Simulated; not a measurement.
# Ru(0001) / 4.0 Å vacuum / Rh(111) under bias, part 2 of 2

How does Ru(0001) / 4.0 Å vacuum / Rh(111) conduct as the bias rises, and where does the voltage fall?

unnamed code; plane-wave DFT, PBE, PAW files; density and current solved under bias between two reservoirs (Landauer), atoms on ideal sites; PAW set soft_1.

So far: Set-up; The bias sweep.

## 2. The bias sweep (continued)

Electrostatic potential energy in the ca plane at fractional y = 0.333, with atoms of Ru and Rh within 0.2 Å of it. With pseudopotentials it is smooth inside the atoms' cores, unlike the true potential.

Values in eV, 5 rows by 16 columns, each cell a mean:
```
 14 -33 -14  14  14 -14 -32  17  21  17  14  -1 -34  12  12  18
 13 -54 -32  17  17 -33 -54  15  22  19  18 -14 -57   8  18  20
 14 -31 -12  13  13 -13 -30  18  21  16  13   0 -32  12  13  18
 10  10  13   2   2  13  11  20  21   8  -1  15  10  14  -6  13
 10  11  14   2   3  14  11  20  21   8   0  16  10  14  -6  13
```
Columns run along c (16.0 Å, from fractional 0.38 to 0.62 of the cell; values clipped at the 3rd and 97th percentile), rows up along a (2.7 Å). Atoms in or near the plane, at fractional coordinates: Ru at (0.40, 0.67), Ru at (0.47, 0.67), Rh at (0.56, 0.67).

Valence density in the ca plane at fractional y = 0.333, with atoms of Ru and Rh within 0.2 Å of it. It is the smooth field of the valence electrons, not physical close to the nuclei.

Ten steps, logarithmic in the rise over the least value, from '0' (0 e/Å³) to '9' (13 e/Å³), each cell a mean:
```
32357753233322357752100001233223677532333222
22479974222222579974100001222224799742222211
22479985222223589974100001122225899842222111
22478874222222478873100001222224799742222211
32346653234332356642000001343323566432333222
43233332245542233321000002455322333222455322
43222222245542222221000012455422222222465433
42234432234432234431000002354322344322455322
```
Columns run along c (16.0 Å, from fractional 0.38 to 0.62 of the cell), rows up along a (2.7 Å). Atoms in or near the plane, at fractional coordinates: Ru at (0.40, 0.67), Ru at (0.47, 0.67), Rh at (0.56, 0.67).

The biased cycles converged, and the potential of a lead differs from one period to the next by at most 131 meV, more than the few hundredths of an eV wanted.

By hand: at 1.6 V the transmission averages 0.213 per spin between −V/2 and V/2, so I ≈ G0 T V = 7.748×10⁻⁵ S × 0.213 × 1.6 V = 2.6e-5 A, against 2.7e-5 A from the program's sum.

## 3. Slope of the curve

This step: plane-wave DFT, PBE, PAW files; density and current solved under bias between two reservoirs (Landauer), differences of the sweep; PAW set soft_1.

The dI/dV by differences by bias:

| bias (V) | dI/dV by differences (G0 a cell) |
| --- | --- |
| -1.200 | 0.258 |
| -0.400 | 0.268 |
| 0.400 | 0.271 |
| 1.200 | 0.157 |

Rectification, by row:

| \|V\| (V) | I(+V) / \|I(-V)\| |
| --- | --- |
| 0.8 | 1.012 |
| 1.6 | 0.8136 |

## 4. The same junction, with changed settings

A repeat with other settings, which the program refuses.

This step: plane-wave DFT, PBE, PAW files; density and current solved under bias between two reservoirs (Landauer), atoms on ideal sites; changed: kpoints.mp_grid.grid = [4, 4, 1], total_charge = 1.

input.yaml reads:

```yaml
crystal:
  lattice:
    - [2.7058, 0.0, 0.0]
    - [-1.3529, 2.3432915376, 0.0]
    - [0.0, 0.0, 65.4078939615]
  atoms:
    - { symbol: Ru, position: [0.3333333333, 0.6666666667, 0.1070207214] }
    - { symbol: Ru, position: [0.6666666667, 0.3333333333, 0.1397530091] }
    - { symbol: Ru, position: [0.3333333333, 0.6666666667, 0.1724852968] }
    - { symbol: Ru, position: [0.6666666667, 0.3333333333, 0.2052175844] }
    - { symbol: Ru, position: [0.3333333333, 0.6666666667, 0.2379498721] }
    - { symbol: Ru, position: [0.6666666667, 0.3333333333, 0.2706821597] }
    - { symbol: Ru, position: [0.3333333333, 0.6666666667, 0.3034144474] }
    - { symbol: Ru, position: [0.6666666667, 0.3333333333, 0.336146735] }
    - { symbol: Ru, position: [0.3333333333, 0.6666666667, 0.3688790227] }
    - { symbol: Ru, position: [0.6666666667, 0.3333333333, 0.4016113103] }
    - { symbol: Ru, position: [0.3333333333, 0.6666666667, 0.434343598] }
    - { symbol: Ru, position: [0.6666666667, 0.3333333333, 0.4670758856] }
    - { symbol: Rh, position: [0.3333333333, 0.6666666667, 0.5282305836] }
    - { symbol: Rh, position: [0.6666666667, 0.3333333333, 0.5613895559] }
    - { symbol: Rh, position: [0.0, 0.0, 0.5945485281] }
    - { symbol: Rh, position: [0.3333333333, 0.6666666667, 0.6277075004] }
    - { symbol: Rh, position: [0.6666666667, 0.3333333333, 0.6608664727] }
    - { symbol: Rh, position: [0.0, 0.0, 0.6940254449] }
    - { symbol: Rh, position: [0.3333333333, 0.6666666667, 0.7271844172] }
    - { symbol: Rh, position: [0.6666666667, 0.3333333333, 0.7603433895] }
    - { symbol: Rh, position: [0.0, 0.0, 0.7935023618] }
    - { symbol: Rh, position: [0.3333333333, 0.6666666667, 0.826661334] }
    - { symbol: Rh, position: [0.6666666667, 0.3333333333, 0.8598203063] }
    - { symbol: Rh, position: [0.0, 0.0, 0.8929792786] }
kpoints:
  mp_grid: { grid: [4, 4, 1] }
hamiltonian:
  xc: pbe
  pseudopotentials: { kind: paw, paw: { folder: soft_1 } }
scf:
  occupations: { method: fermi_dirac, width: 0.1 }
  max_iter: 80
output:
  current_voltage:
    leads: [[5, 7], [17, 18]]
    bias: [0.8, -0.8, 1.6, -1.6]
    kmesh: [18, 18]
    de: 0.036
    electrode_ends: [11, 12]
  write_potential: true
  write_density: true
  volumetric_format: npy
total_charge: 1
```

Run with:

```
dft run input.yaml --threads 4 --pin off --max-ram 15360MiB --backend cpu --events-out ev --progress --plain --runs-dir out
```

Numbers of over 12 decimals in the logs are rounded to 6 here.

The log of the run:

```text
Error: output.current_voltage with total_charge ≠ 0 — the reservoirs' mean Fermi level keeps the cell neutral, and a slab's charge has no counter charge in its vacuum; remove total_charge, or drop output.current_voltage
```

The job ended after 0.03 s (4 threads of Arm Neoverse V1, shared host; peak memory 0.032 GiB).

The program refused the input before any cycle.

The program's message: “Error: output.current_voltage with total_charge ≠ 0 — the reservoirs' mean Fermi level keeps the cell neutral, and a slab's charge has no counter charge in its vacuum; remove total_charge, or drop out …”

## 5. Summary of results

| Quantity | Value |
| --- | --- |
| conductance at 0 V | 3.6e14 S/m² |
| current density at -1.6 V | -5.14e14 A/m² |
| current density at -0.8 V | -2.62e14 A/m² |
| current density at 0.8 V | 2.65e14 A/m² |
| current density at 1.6 V | 4.18e14 A/m² |
| voltage drop at 1.6 V | 1.29 V |

The junction passes 4.2e14 A/m² at 1.6 V and has a conductance of 3.6e14 S/m² at 0 V. With 0.29 G0 per surface cell the junction lies between tunnelling and contact. 80.9 % of the bias falls between the cuts in the two leads at 1.6 V, the rest at the reservoirs. From 0.8 to 1.6 V in size, I/V changes by a factor of 0.79 on the positive branch (sublinear) and 0.98 on the negative one (near linear). At ±1.6 V the current is 1.2 times larger when the upper lead has the higher Fermi level, and the half mesh gives the same sense (1.4). The leads' potential fails to repeat by up to 131 meV, more than the few hundredths of an eV wanted. On every other k-point the current differs by up to 11 % (at 1.6 V), so the mesh isn't converged. Rh(111) is stretched by 0.62 % in plane to fit Ru(0001), at its own atomic volume.

[Logs are printed without paths, hosts, clocks, repeated set-up lines and the standing remarks that a program may print on its own settings, such as how far it seeks lower states.]

[Hosts, paths, dates, database ids (printed as entryN), source tags and the programs' standing remarks are cut or masked in the printed files.]
